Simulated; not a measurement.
**K on W(100): change of the work function**

Wanted: Δφ(θ) for K/W(100), starting from the hollow site.

Calculated with an electronic-structure code; plane-wave DFT, PBE, built-in PAW, in the first sound run; inputs show where later runs differ.

This is a report of a sequence of runs, with most program output left out.

### 1. The starting structure

The cell holds 5 atoms: 5 W. Its edges and angles: a = 3.160 Å, b = 3.160 Å, c = 24.320 Å, α = 90.0°, β = 90.0°, γ = 90.0°. Vacuum lies along c.

### 2. The clean slab

The bare slab comes first, as the zero from which every change is counted. The two lowest layers are held at bulk places and the upper ones relax. The dipole correction removes the false field that a one-sided slab makes across the periodic vacuum, so each face gets a flat vacuum level of its own.

input.yaml reads:

```yaml
crystal:
  lattice:
    - [3.16, 0.0, 0.0]
    - [0.0, 3.16, 0.0]
    - [0.0, 0.0, 24.32]
  atoms:
    - { symbol: W, position: [0.0, 0.0, 0.3700657895] }
    - { symbol: W, position: [0.5, 0.5, 0.4350328947] }
    - { symbol: W, position: [0.0, 0.0, 0.5] }
    - { symbol: W, position: [0.5, 0.5, 0.5649671053] }
    - { symbol: W, position: [0.0, 0.0, 0.6299342105] }
kpoints:
  mp_grid: { grid: [10, 10, 1] }
hamiltonian:
  xc: pbe
scf:
  occupations: { method: fermi_dirac, width: 0.1 }
  convergence: { dr2_threshold: 1.0e-08 }
efield:
  axis: 3
  dipole_correction: true
  ramp_position: 0.97
  ramp_width: 0.06
relax:
  f_tol: 0.02
  max_steps: 60
  constraints: [{ sites: [0, 1] }]
output:
  write_potential: true
  write_density: true
  volumetric_format: npy
```

On the command line:

```bash
dft run input.yaml --threads 4 --pin off --max-ram 12288MiB --backend cpu --events-out ev --progress --plain --runs-dir out
```

It took 18 s on 4 threads of Arm Neoverse V2, shared host; peak memory 0.62 GiB.

Step by step:

```
step  energy less that of the first step (eV)  largest force component (eV/Å)
   1                                   0.0000                          1.6387
   2                                   0.2072                          2.8808
   3                                  -0.1200                          0.1109
   4                                  -0.1207                          0.0114
```

Relaxation step 2 was tried and not accepted.

The run keeps the 8 symmetry operations that it works with, so distortions that break them were not tested.

The atoms that moved most (Å):

```
atom     dx     dy      dz  length
  W5  0.000  0.000  -0.094   0.094
  W4  0.000  0.000   0.060   0.060
```

Final coordinates:

```xyz
5
Lattice="3.1600 0.0000 0.0000 0.0000 3.1600 0.0000 0.0000 0.0000 24.3200" Properties=species:S:1:pos:R:3
W     0.0000    0.0000    9.0000
W     1.5800    1.5800   10.5800
W     0.0000    0.0000   12.1569
W     1.5800    1.5800   13.8002
W     0.0000    0.0000   15.2259
```

This step gave:

* energy at zero smearing: -51918.9410 eV
* work function, upper face: 4.140 eV
* work function, lower face: 4.249 eV
* dipole along the normal: 0.006030 e·Å
* step between the vacuum levels: -0.1093 eV

Running mean over 1.58 Å of the planar mean; the ramp of the sawtooth is left out. The electron's electrostatic potential energy less the Fermi level by z:

z (Å), electron's electrostatic potential energy less the Fermi level (eV) and a bar from the least value:
```
      3.0        4.2 ##############################
      3.5        4.2 ##############################
      4.0        4.2 ##############################
      4.5        4.2 ##############################
      5.0        4.2 ##############################
      5.5        4.2 ##############################
      6.0        4.2 ##############################
      6.5        4.0 ##############################
      7.0        3.4 #############################
      7.5        1.7 ##########################
      8.0       -2.6 ###################
      8.5       -8.0 ##########
      9.0      -11.3 ####
      9.5      -12.1 ###
     10.0      -12.3 ###
     10.5      -12.5 ##
     11.0      -12.7 ##
     11.5      -12.7 ##
     12.0      -12.6 ##
     12.5      -12.2 ###
     13.0      -12.0 ###
     13.5      -12.4 ##
     14.0      -13.4 #
     14.5      -13.9 
     15.0      -13.0 ##
     15.5      -10.1 ######
     16.0       -5.1 ###############
     16.5        0.1 #######################
     17.0        2.8 ############################
     17.5        3.7 #############################
     18.0        4.0 ##############################
     18.5        4.1 ##############################
     19.0        4.1 ##############################
     19.5        4.1 ##############################
     20.0        4.1 ##############################
     20.5        4.1 ##############################
     21.0        4.1 ##############################
```

The relaxation took 4 steps and lowered the energy by 0.12 eV; the largest force on the free atoms ends at 0.011 eV/Å.

The work function of the upper face is 4.14 eV.

### 3. The covered slab, coverage 0.25 ML

System of this step: KW20 (K/W(100)). The cell holds 21 atoms: 20 W and 1 K. Cell: a = 6.320 Å, b = 6.320 Å, c = 27.340 Å, α = 90.0°, β = 90.0°, γ = 90.0°. Vacuum lies along c.

The clean slab as it ended is repeated in the plane and the adsorbate is set on one face; the cell's size fixes the coverage, and the k-mesh shrinks with it to keep the sampling density about even. Adsorbate and upper layers relax, since the dipole depends on the height.

input.yaml reads:

```yaml
crystal:
  lattice:
    - [6.32, 0.0, 0.0]
    - [0.0, 6.32, 0.0]
    - [0.0, 0.0, 27.3396093289]
  atoms:
    - { symbol: W, position: [0.0, 0.0, 0.3291927069] }
    - { symbol: W, position: [0.25, 0.25, 0.3869843154] }
    - { symbol: W, position: [0.0, 0.0, 0.444663978] }
    - { symbol: W, position: [0.25, 0.25, 0.5047698139] }
    - { symbol: W, position: [0.0, 0.0, 0.5569168345] }
    - { symbol: W, position: [0.0, 0.5, 0.3291927069] }
    - { symbol: W, position: [0.25, 0.75, 0.3869843154] }
    - { symbol: W, position: [0.0, 0.5, 0.444663978] }
    - { symbol: W, position: [0.25, 0.75, 0.5047698139] }
    - { symbol: W, position: [0.0, 0.5, 0.5569168345] }
    - { symbol: W, position: [0.5, 0.0, 0.3291927069] }
    - { symbol: W, position: [0.75, 0.25, 0.3869843154] }
    - { symbol: W, position: [0.5, 0.0, 0.444663978] }
    - { symbol: W, position: [0.75, 0.25, 0.5047698139] }
    - { symbol: W, position: [0.5, 0.0, 0.5569168345] }
    - { symbol: W, position: [0.5, 0.5, 0.3291927069] }
    - { symbol: W, position: [0.75, 0.75, 0.3869843154] }
    - { symbol: W, position: [0.5, 0.5, 0.444663978] }
    - { symbol: W, position: [0.75, 0.75, 0.5047698139] }
    - { symbol: W, position: [0.5, 0.5, 0.5569168345] }
    - { symbol: K, position: [0.25, 0.25, 0.6708072931] }
kpoints:
  mp_grid: { grid: [5, 5, 1] }
hamiltonian:
  xc: pbe
scf:
  occupations: { method: fermi_dirac, width: 0.1 }
  convergence: { dr2_threshold: 1.0e-08 }
efield:
  axis: 3
  dipole_correction: true
  ramp_position: 0.97
  ramp_width: 0.06
relax:
  f_tol: 0.02
  max_steps: 60
  constraints: [{ sites: [0, 1, 5, 6, 10, 11, 15, 16] }]
output:
  bader: true
  dos: { projected: true, e_range: [-8, 4] }
  write_potential: true
  write_density: true
  volumetric_format: npy
  elf: true
```

Run time: 5.9 min. Hardware: 4 threads; peak memory 4.1 GiB; 23 min of CPU time.

Step by step:

| step | energy less that of the first step (eV) | largest force component (eV/Å) |
| --- | --- | --- |
| 1 | 0.0000 | 0.2833 |
| 2 | -0.0191 | 0.2366 |
| 3 | -0.0545 | 0.3363 |
| 4 | -0.1147 | 0.2704 |
| 5 | -0.0982 | 0.3858 |
| 6 | -0.1438 | 0.4142 |
| 7 | -0.1571 | 0.1427 |
| 8 | -0.1635 | 0.0212 |
| 9 | -0.1637 | 0.0047 |

Relaxation step 5 was tried and not accepted.

Forces are held to the 8 operations that the run works with; a distortion that breaks them can't arise in this run.

The atoms that moved most (Å):

| atom | dx | dy | dz | length |
| --- | --- | --- | --- | --- |
| K21 | 0.000 | 0.000 | -0.327 | 0.327 |
| W20 | 0.144 | 0.144 | 0.041 | 0.208 |
| W15 | 0.144 | -0.144 | 0.041 | 0.208 |
| W10 | -0.144 | 0.144 | 0.041 | 0.208 |
| W5 | -0.144 | -0.144 | 0.041 | 0.208 |
| W19 | 0.000 | 0.000 | -0.119 | 0.119 |
| W4 | 0.000 | 0.000 | 0.111 | 0.111 |
| W3 | 0.020 | 0.020 | 0.013 | 0.032 |

Final coordinates:

```xyz
21
Lattice="6.3200 0.0000 0.0000 0.0000 6.3200 0.0000 0.0000 0.0000 27.3396" Properties=species:S:1:pos:R:3
W     0.0000    0.0000    9.0000
W     1.5800    1.5800   10.5800
W     0.0202    0.0202   12.1702
W     1.5800    1.5800   13.9108
W    -0.1443   -0.1443   15.2666
W     0.0000    3.1600    9.0000
W     1.5800    4.7400   10.5800
W     0.0202    3.1398   12.1702
W     1.5800    4.7400   13.7884
W    -0.1443    3.3043   15.2666
W     3.1600    0.0000    9.0000
W     4.7400    1.5800   10.5800
W     3.1398    0.0202   12.1702
W     4.7400    1.5800   13.7884
W     3.3043   -0.1443   15.2666
W     3.1600    3.1600    9.0000
W     4.7400    4.7400   10.5800
W     3.1398    3.1398   12.1702
W     4.7400    4.7400   13.6815
W     3.3043    3.3043   15.2666
K     1.5800    1.5800   18.0124
```

Numbers from this step:

```yaml
energy_at_zero_smearing: -209214.5401 eV
work_function_upper_face: 1.835 eV
work_function_lower_face: 4.235 eV
dipole_along_the_normal: 0.5299 e·Å
step_between_the_vacuum_levels: -2.401 eV
```

Running mean over 1.58 Å of the planar mean; the ramp of the sawtooth is left out. Electron's electrostatic potential energy less the Fermi level against z:

z (Å), electron's electrostatic potential energy less the Fermi level (eV) and a bar from the least value:
```
      3.5        4.2 ##############################
      4.0        4.2 ##############################
      4.5        4.2 ##############################
      5.0        4.2 ##############################
      5.5        4.2 ##############################
      6.0        4.1 ##############################
      6.5        4.0 ##############################
      7.0        3.4 #############################
      7.5        1.7 ##########################
      8.0       -2.6 ##################
      8.5       -8.0 #########
      9.0      -11.3 ####
      9.5      -12.1 ##
     10.0      -12.3 ##
     10.5      -12.4 ##
     11.0      -12.5 #
     11.5      -12.5 #
     12.0      -12.5 #
     12.5      -12.4 ##
     13.0      -12.2 ##
     13.5      -12.4 ##
     14.0      -13.0 #
     14.5      -13.4 
     15.0      -12.7 #
     15.5      -10.3 #####
     16.0       -5.5 #############
     16.5       -0.6 ######################
     17.0        1.4 #########################
     17.5        1.0 #########################
     18.0        0.4 ########################
     18.5        0.5 ########################
     19.0        1.1 #########################
     19.5        1.6 #########################
     20.0        1.7 ##########################
     20.5        1.8 ##########################
     21.0        1.8 ##########################
     21.5        1.8 ##########################
     22.0        1.8 ##########################
     22.5        1.8 ##########################
     23.0        1.8 ##########################
     23.5        1.8 ##########################
     24.0        1.8 ##########################
```

The density of states has structure finer than the step of the table below, so its rows give means over 0.5 eV, whole bins alone (the curve runs from -8 to 1.98 eV). Peaks (eV: height): -3.04: 112, -2.95: 52.0, -2.86: 59.7, -2.50: 48.9, -0.27: 54.9, 1.08: 46.0, 1.32: 60.4.

Table of density of states by energy, zero at the Fermi level; means over each step:

```csv
energy (eV),density of states (states/eV a cell)
-7.5,0.909
-7.0,2.57
-6.5,3.06
-6.0,6.74
-5.5,9.08
-5.0,14.9
-4.5,12.8
-4.0,26.5
-3.5,12.6
-3.0,30.4
-2.5,26.2
-2.0,22.8
-1.5,23.4
-1.0,15.9
-0.5,24.9
0.0,22.0
0.5,16.4
1.0,22.5
1.5,29.2
```

Projected DOS per atom over height of the atomic layer and energy from the Fermi level. Layers: W4 W4 W4 W4 W4 K from below.

Values in states/eV, 22 rows by 6 columns, each cell a mean:
```
1.52 1.12 1.09 1.22 1.22 0.38
1.79 1.01 1.26 0.95 1.36 0.95
1.35 0.54 0.88 0.47 1.28 0.63
1.19 0.44 0.54 0.37 1.11 0.17
2.34 0.42 0.61 0.52 1.42 0.19
1.90 0.70 0.41 0.75 1.68 0.28
0.79 0.55 0.39 0.56 1.24 0.42
1.29 0.88 0.98 0.83 1.28 0.18
1.23 1.00 1.15 0.94 1.31 0.09
1.57 1.34 1.37 1.21 1.40 0.02
1.00 1.44 1.33 1.44 0.91 0.01
0.64 1.18 0.90 1.27 0.96 0.03
0.55 1.03 0.73 0.92 0.58 0.02
1.25 1.35 1.13 1.26 1.14 0.03
0.38 0.62 0.80 0.78 0.63 0.03
0.34 0.88 1.29 0.94 0.42 0.02
0.19 0.55 0.75 0.60 0.23 0.00
0.15 0.37 0.44 0.41 0.18 0.01
0.11 0.20 0.17 0.20 0.11 0.01
0.11 0.22 0.19 0.22 0.12 0.01
0.02 0.05 0.07 0.05 0.02 0.00
0.03 0.10 0.15 0.11 0.04 0.00
```
Columns: height of the atomic layer (Å) from 9 to 18.0 (not evenly spaced); rows upwards: energy from the Fermi level (eV) from -7.96 to 1.95.

Electrostatic potential energy in the ca plane at fractional y = 0.250, with atoms of W and K within 0.2 Å of it. With pseudopotentials it is smooth inside the atoms' cores, unlike the true potential.

Ten even steps from '0' (-58 eV) to '9' (9 eV), each cell a mean:
```
99999889999999899999999999999999999999999999
99987667899987668999999999999999999999999999
99863114899862125899999999999999999999999999
99850002699840003799999999999999999999999999
99850002699840003799999999999999999999999999
99873125899863125899999999999999999999999999
99987667999987668999999999999999999999999999
99999889999999899999999999999999999999999999
99999999999999999999999999999999999999999999
99998788999998888999999998889999999999999999
99975346899985336899999976568999999999999999
99851003799862002699999852237899999999999999
99840002699851001689999842126899999999999999
99851003799862002799999853237899999999999999
99975346899986346899999976568999999999999999
99998788999998888999999998889999999999999999
99999999999999999999999999999999999999999999
```
Columns run along c (16.0 Å, from fractional 0.32 to 0.90 of the cell; values clipped at the 3rd and 97th percentile), rows up along a (6.3 Å). Atoms in or near the plane, at fractional coordinates: W at (0.39, 0.25), W at (0.51, 0.25), W at (0.39, 0.75), W at (0.50, 0.75), K at (0.66, 0.25).

ELF in the ca plane at fractional y = 0.250, with atoms of W and K within 0.2 Å of it. It is the smooth field of the valence electrons, not physical close to the nuclei.

Ten even steps from '0' (0.00) to '9' (0.86), each cell a mean:
```
45553224555553234544334310000000000000000000
45532333455533332444333332100000000000000000
45336775245347774244433333211000000000000000
44247256234256256234433343321100000000000000
44247356234256356234433343321100000000000000
45336775345346774244433333211000000000000000
45532333455533322444333332100000000000000000
45553234555553234544334310000000000000000000
44554345554554335554443100000000000000000000
45542123555542113455441025653100000000000000
45434553345434554345430279997300000000000000
44247566234237667224420599999510000000000000
43247146224237227313410698799620000000000000
44247566234237667224420599999510000000000000
45434553345434554345430279997300000000000000
45542123555542123455441025653100000000000000
44554345554554345554443100000000000000000000
```
Columns run along c (16.0 Å, from fractional 0.32 to 0.90 of the cell), rows up along a (6.3 Å). Atoms in or near the plane, at fractional coordinates: W at (0.39, 0.25), W at (0.51, 0.25), W at (0.39, 0.75), W at (0.50, 0.75), K at (0.66, 0.25).

Valence density in the ca plane at fractional y = 0.250, with atoms of W and K within 0.2 Å of it. It is the smooth field of the valence electrons, not physical close to the nuclei.

Values in e/Å³, 9 rows by 16 columns, each cell a mean:
```
0.2 0.4 0.5 0.3 0.4 0.5 0.2 0.1 0.0 0.0 0.0 0.0 0.0 0.0 0.0 0.0
0.2 2.3 3.1 0.3 1.5 3.7 0.4 0.1 0.0 0.0 0.0 0.0 0.0 0.0 0.0 0.0
0.2 2.7 3.5 0.3 1.8 4.2 0.5 0.1 0.0 0.0 0.0 0.0 0.0 0.0 0.0 0.0
0.2 0.6 0.8 0.3 0.5 0.9 0.3 0.1 0.0 0.0 0.0 0.0 0.0 0.0 0.0 0.0
0.2 0.3 0.3 0.3 0.3 0.3 0.2 0.1 0.0 0.1 0.0 0.0 0.0 0.0 0.0 0.0
0.2 1.1 1.5 0.3 0.6 1.9 0.4 0.1 0.2 1.3 0.3 0.0 0.0 0.0 0.0 0.0
0.2 3.0 3.8 0.3 1.4 4.8 0.9 0.1 0.6 3.8 0.9 0.0 0.0 0.0 0.0 0.0
0.2 1.6 2.2 0.3 0.7 2.8 0.5 0.1 0.3 1.9 0.4 0.0 0.0 0.0 0.0 0.0
0.2 0.3 0.3 0.3 0.3 0.3 0.2 0.1 0.1 0.1 0.0 0.0 0.0 0.0 0.0 0.0
```
Columns run along c (16.0 Å, from fractional 0.32 to 0.90 of the cell), rows up along a (6.3 Å). Atoms in or near the plane, at fractional coordinates: W at (0.39, 0.25), W at (0.51, 0.25), W at (0.39, 0.75), W at (0.50, 0.75), K at (0.66, 0.25).

The relaxation took 9 steps and lowered the energy by 0.16 eV; the largest force on the free atoms ends at 0.0047 eV/Å.

By hand: a sheet of dipoles makes a step −p/(ε₀A) in the electron's potential. With e/ε₀ = 180.95 V·Å, p = 0.5299 e·Å and A = 39.94 Å², that is −180.95 × (0.5299) / 39.94 = -2.401 eV, and the two vacuum levels of the run differ by -2.401 eV.

The covered face has 1.83 eV, -2.31 eV against the clean one; the bare back face has moved by -0.01 eV, a measure of how thin the slab is.

(Part 1 of 3 ends here.)

[Logs are printed without paths, hosts, clocks, repeated set-up lines and the standing remarks that a program may print on its own settings, such as how far it seeks lower states.]

[Hosts, paths, dates, database ids (printed as entryN), source tags and the programs' standing remarks are cut or masked in the printed files.]

[Maps of the electrostatic potential energy from the program leave out the sawtooth potential of an applied field or a dipole correction, so their vacuum need not be flat; planar profiles and work functions include it.]

[The density of states shown here was stored with 400 of the rows of the run's finer table, so its peaks can read low, often by over a quarter, or be missed, and its means over a window can be off by a tenth or more.]
